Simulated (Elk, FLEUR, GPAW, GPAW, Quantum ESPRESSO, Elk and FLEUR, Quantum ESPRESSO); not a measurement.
# Do GPAW, Quantum ESPRESSO, Elk and FLEUR agree on the magnetism of CuO (Tenorite)?

The same cells, starting moments, k meshes and smearing of CuO (Tenorite) go to GPAW, Quantum ESPRESSO, Elk and FLEUR. The programs differ in their basis and their treatment of the core, and in the orbitals that the U acts on. How much does that matter?

Method: PBE with U = 6 eV on Cu, collinear spins, no spin–orbit coupling, Fermi–Dirac smearing of 0.05 eV, in GPAW, Quantum ESPRESSO, Elk and FLEUR.

**1. Starting point**

It takes space group C2/c (No. 15, monoclinic). The conventional cell has a = 4.684 Å, b = 3.423 Å, c = 5.129 Å, α = 90.00°, β = 99.54°, γ = 90.00°. Cu has 4 O at 1.95 to 1.96 Å nearest. O has 4 Cu at 1.95 to 1.96 Å nearest. Farther neighbours and most contacts between anions are not listed.

As a file:

```
Cu O
1.0
     2.34185   -1.71130    0.00000
     2.34185    1.71130    0.00000
    -0.85003    0.00000    5.05787
Cu O
2 2
Direct
  0.00000 0.50000 0.00000
  0.50000 0.00000 0.50000
  0.58160 0.41840 0.25000
  0.41840 0.58160 0.75000
```

**2. GPAW: the parallel start**

Plane waves with the program's own PAW setups, which fix its choice of frozen core and projectors.

order1.py

```python
import json
import numpy as np
from ase import Atoms
from ase.parallel import paropen, parprint
from gpaw import GPAW

atoms = Atoms(['Cu', 'Cu', 'O', 'O'],
    cell=[[2.34185, -1.7113, 0.0],
         [2.34185, 1.7113, 0.0],
         [-0.85002743, 0.0, 5.05786939]],
    scaled_positions=[[0.0, 0.5, 0.0],
         [0.5, 0.0, 0.5],
         [0.5816, 0.4184, 0.25],
         [0.4184, 0.5816, 0.75]],
    pbc=True,
    magmoms=[1.0, 1.0, 0.0, 0.0])
atoms.calc = GPAW(mode={'name': 'pw', 'ecut': 700},
    xc='PBE',
    kpts={'size': (8, 8, 8), 'gamma': True},
    occupations={'name': 'fermi-dirac', 'width': 0.05},
    convergence={'density': 1e-05, 'energy': 1e-05},
    maxiter=200,
    setups={'Cu': ':d,6.0'},
    symmetry={'tolerance': 1e-4},
    txt='order1.txt')
e = atoms.get_potential_energy(force_consistent=True)
res = {'free_energy': e, 'energy_sigma0': atoms.get_potential_energy(), 'fermi_energy': atoms.calc.get_fermi_level()}
res['moments'] = atoms.get_magnetic_moments().tolist()
res['total'] = atoms.get_magnetic_moment()
parprint('site moments (muB):', np.round(res['moments'], 3))
parprint(f"total moment: {res['total']:.3f} muB")
parprint(f'free energy: {e:.6f} eV')
atoms.calc.write('order1.gpw')
n = atoms.calc.get_pseudo_density()
up, down = (atoms.calc.get_pseudo_density(spin=i) for i in (0, 1))
np.savez('grids.npz', density=n, spin=up - down)
with paropen('results.json', 'w') as f:
    json.dump(res, f)
```

Command:

```bash
$ OMP_NUM_THREADS=1 mpirun -n 4 gpaw python order1.py > order1.log
```

Numbers of over 12 decimals in the logs are rounded to 6 here.

Output:

```text
site moments (muB): [-0. -0. -0. -0.]
total moment: -0.000 muB
free energy: -18.826677 eV

--- order1.txt ---
Input parameters:
  mode=PW(ecut=700),
  convergence={'density': 1e-05, 'energy': 1e-05},
  kpts=MonkhorstPack(size=(8, 8, 8), gamma=True),
  maxiter=200,
  occupations=Occupations(name='fermi-dirac', width=0.05),
  setups={'Cu': ':d,6.0'},
  symmetry=Symmetry(tolerance=0.0001),
  xc=XC(name='PBE')

Diagonalizing LCAO Hamiltonian
Converting LCAO to pw mode

          O

       Cu
           O
         Cu

Atoms  # Å, Bohr magnetons
|   | symbol |        x |         y |        z |    initial magnetic moments |
|---|--------|----------|-----------|----------|-----------------------------|
| 0 |     Cu | 1.170925 |  0.855650 | 0.000000 | ( 0.0000,  0.0000,  1.0000) |
| 1 |     Cu | 0.745911 | -0.855650 | 2.528935 | ( 0.0000,  0.0000,  1.0000) |
| 2 |      O | 2.129343 | -0.279284 | 1.264467 | ( 0.0000,  0.0000,  0.0000) |
| 3 |      O | 1.704329 |  0.279284 | 3.793402 | ( 0.0000,  0.0000,  0.0000) |

Number of symmetries: 2

BZ-sampling:
  Number of BZ points: 512
  Number of IBZ points: 260

  Monkhorst-Pack size: [8, 8, 8]
  Monkhorst-Pack shift: [0.0625, 0.0625, 0.0625]

Plane wave coefficients: 1720
Cutoff: 700.0 eV

Spin-components: 2 (collinear spins)
Bands:           26
Projectors:      22
Spin-degeneracy: 1
Datatype:        complex128

Parallelization:
  kpt:    4
  domain: 1
  band:   1

Density:
  Valence electrons: 34.0
  Components: 2
  Grid points: [18 18 32]
  Charge: 0.0  # |e|

Potential:
  Grid points: [18 18 32]

[... setups left out ...]
Reference energy: -94124.608285  # eV

[...]
|iter:  32|  -18.819068c| -8.05c| -5.02c|  -0.0001|

Converged in 32 steps
Energy contributions relative to reference atoms: (reference = -94124.608285)

Energy contributions:
  Kinetic:          46.069217
  Coulomb:         -45.305340
  Zero:              0.387073
  External:          0.000000
  Xc:              -19.962410
  Entropy:          -0.015217
  Spinorbit:         0.000000
  ----------------------------
  Free energy:     -18.826677
  Extrapolated:    -18.819068

dipole moment: (-8.137168, -0.000001, -10.735587)  # |e|*Ang

Total magnetic moment: (0.000000, 0.000000, -0.000111)

Local magnetic moments
|        x |        y |         z |
|----------|----------|-----------|
| 0.000000 | 0.000000 | -0.000007 |  # Cu   0
| 0.000000 | 0.000000 | -0.000061 |  # Cu   1
| 0.000000 | 0.000000 | -0.000012 |  # O    2
| 0.000000 | 0.000000 | -0.000012 |  # O    3

Fermi level: 6.071
Eigenvalues  # (at kpt = [0.000, 0.000, 0.000])
| band index |      eig [eV] | occ [0-1] |      eig [eV] | occ [0-1] |
|------------|---------------|-----------|---------------|-----------|
|          0 |       -13.530 |     1.000 |       -13.530 |     1.000 |
|        ... |               |           |               |           |
|          8 |         1.970 |     1.000 |         1.970 |     1.000 |
|          9 |         2.291 |     1.000 |         2.290 |     1.000 |
|         10 |         2.385 |     1.000 |         2.385 |     1.000 |
|         11 |         2.561 |     1.000 |         2.561 |     1.000 |
[...]
|         21 |        20.062 |     0.000 |        20.062 |     0.000 |
|         22 |        22.010 |     0.000 |        22.010 |     0.000 |
|         23 |        22.807 |     0.000 |        22.807 |     0.000 |
|        ... |               |           |               |           |
|         25 |        23.845 |     0.000 |        23.845 |     0.000 |

No gap
No difference between direct/indirect transitions
```

Spin moment in the augmentation sphere by atom:

| atom | spin moment in the augmentation sphere (μB) |
| --- | --- |
| Cu1 | 0.0000 |
| Cu2 | -0.0001 |
| O3 | 0.0000 |
| O4 | 0.0000 |

The run ends non-magnetic, with a net moment of 0 μB a cell.

**3. Quantum ESPRESSO (plane waves, pseudopotentials)**

Plane waves with published pseudopotentials, named in the input.

pw.in

```
&CONTROL
  calculation = 'scf'
  prefix = 'pwscf'
  outdir = './tmp'
  pseudo_dir = './pseudo'
  disk_io = 'nowf'
/
&SYSTEM
  ibrav = 0
  celldm(1) = 8
  nat = 4
  ntyp = 2
  ecutwfc = 40
  ecutrho = 280
  nbnd = 35
  occupations = 'smearing'
  smearing = 'fd'
  degauss = 0.00367493
  nspin = 2
  starting_magnetization(1) = 0.0526
  starting_magnetization(2) = 0
/
&ELECTRONS
  conv_thr = 8d-09
  electron_maxstep = 150
  mixing_beta = 0.3
/
ATOMIC_SPECIES
Cu     63.5460 cu_pbe_v1.2.uspp.F.UPF
O      15.9990 o_pbe_v1.2.uspp.F.UPF
CELL_PARAMETERS alat
   0.5531818906194   -0.4042360396340    0.0000000000000
   0.5531818906194    0.4042360396340    0.0000000000000
  -0.2007898793840    0.0000000000000    1.1947484912637
ATOMIC_POSITIONS crystal
Cu      0.0000000000    0.5000000000    0.0000000000
Cu      0.5000000000    0.0000000000    0.5000000000
O       0.5816000000    0.4184000000    0.2500000000
O       0.4184000000    0.5816000000    0.7500000000
K_POINTS automatic
8 8 8 0 0 0
HUBBARD {ortho-atomic}
U Cu-3d 6.0000
```

Command:

```bash
$ OMP_NUM_THREADS=1 mpirun -n 4 pw.x -nk 4 -in pw.in > pw.out
```

Output:

```text
Program PWSCF v.7.5 starts
     [... lines left out ...]
     number of atoms/cell      =            4
     [... lines left out ...]
     number of electrons       =        50.00
     number of Kohn-Sham states=           35
     kinetic-energy cutoff     =      40.0000  Ry
     charge density cutoff     =     280.0000  Ry
     scf convergence threshold =      8.0E-09
     [... lines left out ...]
      4 Sym. Ops., with inversion, found ( 2 have fractional translation)
     [... lines left out ...]
     number of k points=   150  Fermi-Dirac smearing, width (Ry)=  0.0037
     [... lines left out ...]
     iteration # 16     ecut=    40.00 Ry     beta= 0.30
     [... lines left out ...]
     Magnetic moment per site  (integrated on atomic sphere of radius R)
     atom   1 (R=0.190)  charge= 16.4254  magn=  0.7022
     atom   2 (R=0.190)  charge= 16.4254  magn=  0.7022
     atom   3 (R=0.190)  charge=  5.3814  magn=  0.2781
     atom   4 (R=0.190)  charge=  5.3814  magn=  0.2781
     [... lines left out ...]
     Tr[ns(  1)] (up, down, total) =   4.93798  4.25610  9.19408
     [... lines left out ...]
     Tr[ns(  2)] (up, down, total) =   4.93798  4.25610  9.19408
     [... lines left out ...]
     the Fermi energy is    11.8635 ev
!    total energy              =    -871.81187551 Ry
     estimated scf accuracy    <          5.2E-09 Ry
     smearing contrib. (-TS)   =      -0.00000517 Ry
     [... lines left out ...]
     total magnetization       =     2.00 Bohr mag/cell
     absolute magnetization    =     2.09 Bohr mag/cell
     convergence has been achieved in  16 iterations
   JOB DONE.
```

Wall time 35 s (4 MPI ranks of AMD EPYC 9R45, shared host); peak memory 0.58 GiB.

Spin moment in the atom's sphere by atom:

| atom | spin moment in the atom's sphere (μB) |
| --- | --- |
| Cu1 | 0.702 |
| Cu2 | 0.702 |
| O3 | 0.278 |
| O4 | 0.278 |

The run ends ferromagnetic, with a net moment of 2 μB a cell, +2.000 μB from GPAW.

**4. Elk: the parallel start**

An all-electron run has no pseudopotential and relaxes the core; its errors come from the basis and the angular cutoffs instead.

elk.in

```
tasks
  0
  33
  73

xctype
  20

rgkmax
  7.0

nempty
  8

swidth
  0.001837

reducebf
  0.6

epsengy
  1e-05

maxscl
  100

lmaxi
  3

lmaxo
  10

lmaxapw
  10

spinpol
  .true.

sppath
  './'

avec
  4.42545512495 -3.23388831707 0.00000000000
  4.42545512495 3.23388831707 0.00000000000
  -1.60631903507 0.00000000000 9.55798793011

atoms
  2
  'Cu.in'
  2
  0.0000000000 0.5000000000 0.0000000000   0.000000 0.000000 -0.100000
  0.5000000000 0.0000000000 0.5000000000   0.000000 0.000000 -0.100000
  'O.in'
  2
  0.5816000000 0.4184000000 0.2500000000   0.000000 0.000000 0.000000
  0.4184000000 0.5816000000 0.7500000000   0.000000 0.000000 0.000000

ngridk
  8 8 8

dft+u
  1 1
  1 2 0.220496 0.000000

plot3d
  0 0 0
  1 0 0
  0 1 0
  0 0 1
  15 15 26
```

Command:

```bash
$ OMP_NUM_THREADS=8 elk
```

Output:

```text
Warning(init1): few empty states an atom for a second variation :    8.000000000
 they are its basis, with spin, DFT+U, afieldc (12 by default), in Hartree-Fock and RDMFT; 30 and more for pressures
Warning(gndstate): core states of species 1 leak from the muffin-tin :   0.9425471840E-03

--- INFO.OUT ---
┌─────────────────────────┐
│ Elk code version 11.2.3 │
└─────────────────────────┘

All units are atomic (Hartree, Bohr, etc.)

┌─────────────────────────────────────────────────┐
│ Ground-state run starting from atomic densities │
└─────────────────────────────────────────────────┘

Lattice vectors :
   4.425455125      -3.233888317       0.000000000
   4.425455125       3.233888317       0.000000000
  -1.606319035       0.000000000       9.557987930

Species : 1 (Cu)
 muffin-tin radius :    2.077959018
 atomic positions (lattice), magnetic fields (Cartesian) :
  1 :   0.00000000  0.00000000  0.00000000    0.00000000  0.00000000 -0.10000000
  2 :   0.50000000  0.50000000  0.50000000    0.00000000  0.00000000 -0.10000000

Species : 2 (O)
 muffin-tin radius :    1.558469264
 atomic positions (lattice), magnetic fields (Cartesian) :
  1 :  -0.41840000 -0.08160000  0.25000000    0.00000000  0.00000000  0.00000000
  2 :   0.41840000  0.08160000 -0.25000000    0.00000000  0.00000000  0.00000000

Total number of atoms per unit cell :    4
Total muffin-tin volume :    106.8786495
 ratio of muffin-tin to unit cell volume :   0.3906713160

Spin treatment :
 spin-polarised
 global magnetic field (Cartesian) :    0.000000000       0.000000000       0.000000000
 collinear magnetisation in z-direction

Number of Bravais lattice symmetries :    4
Number of crystal symmetries         :    4
Crystal has inversion symmetry
[...]
electron-nuclear            :     -7256.2597523526
 Hartree                     :      991.05901921607
 Madelung                    :     -4180.1498798749
 xc potential                :     -197.78661337994
 xc effective B-field        :    -0.67295250067296E-01
 external B-field            :      0.000000
 exchange                    :     -149.06096619068
 correlation                 :     -3.338579
 DFT+U                       :      1.828127
 electron entropic           :    -0.31326745381173E-07
 total energy                :     -3460.3349624307
 (external B-field energy excluded from total)

Density of states at Fermi energy :   0.7697057028E-03
 (states/Hartree/unit cell)

Estimated indirect band gap :   0.3573608640E-01
 from k-point 21 to k-point 20
Estimated direct band gap   :   0.3830048436E-01
 at k-point 21

Charges :
 core                        :    28.00000000
 valence                     :    46.00000000
 interstitial                :    5.016841799
 muffin-tins (core leakage)
  species : 1 (Cu)
   atom 1                    :    27.45686805     (  0.9425471840E-03)
   atom 2                    :    27.45686805     (  0.9425471840E-03)
  species : 2 (O)
   atom 1                    :    7.034711049     ( -0.8428105147E-07)
   atom 2                    :    7.034711049     ( -0.8428105147E-07)
 total in muffin-tins        :    68.98315820
 total calculated charge     :    73.99810644
 total charge                :    74.00000000
 error                       :   0.1893559542E-02

Moments :
 interstitial                :   0.5822628083E-01
 muffin-tins
  species : 1 (Cu)
   atom 1                    :   0.7321272755
   atom 2                    :   0.7321272755
  species : 2 (O)
   atom 1                    :   0.2387589935
   atom 2                    :   0.2387589935
 total in muffin-tins        :    1.941772538
 total moment                :    1.999998819

┌──────────────────────────────┐
│ Self-consistent loop stopped │
└──────────────────────────────┘

Warning : core states of species 1 leak from the muffin-tin :   0.9425471840E-03

Wrote STATE.OUT
```

Spin moment in the muffin-tin sphere by atom:

| atom | spin moment in the muffin-tin sphere (μB) |
| --- | --- |
| Cu1 | 0.732 |
| Cu2 | 0.732 |
| O3 | 0.239 |
| O4 | 0.239 |

The run ends ferromagnetic, with a net moment of 2.00 μB a cell, +2.000 μB from GPAW.

[end of part 1 of 2]

[Logs and program files are shortened in this print: banners, set-up blocks, solver, clock and traceback lines can be left out without a mark of their own.]

[Logs are printed without paths, hosts, clocks, repeated set-up lines and the standing remarks that a program may print on its own settings, such as how far it seeks lower states.]

[Hosts, paths, dates, database ids (printed as entryN), source tags and the programs' standing remarks are cut or masked in the printed files.]

[Where a cell is said to come from a database of computed structures, the database is the Materials Project.]
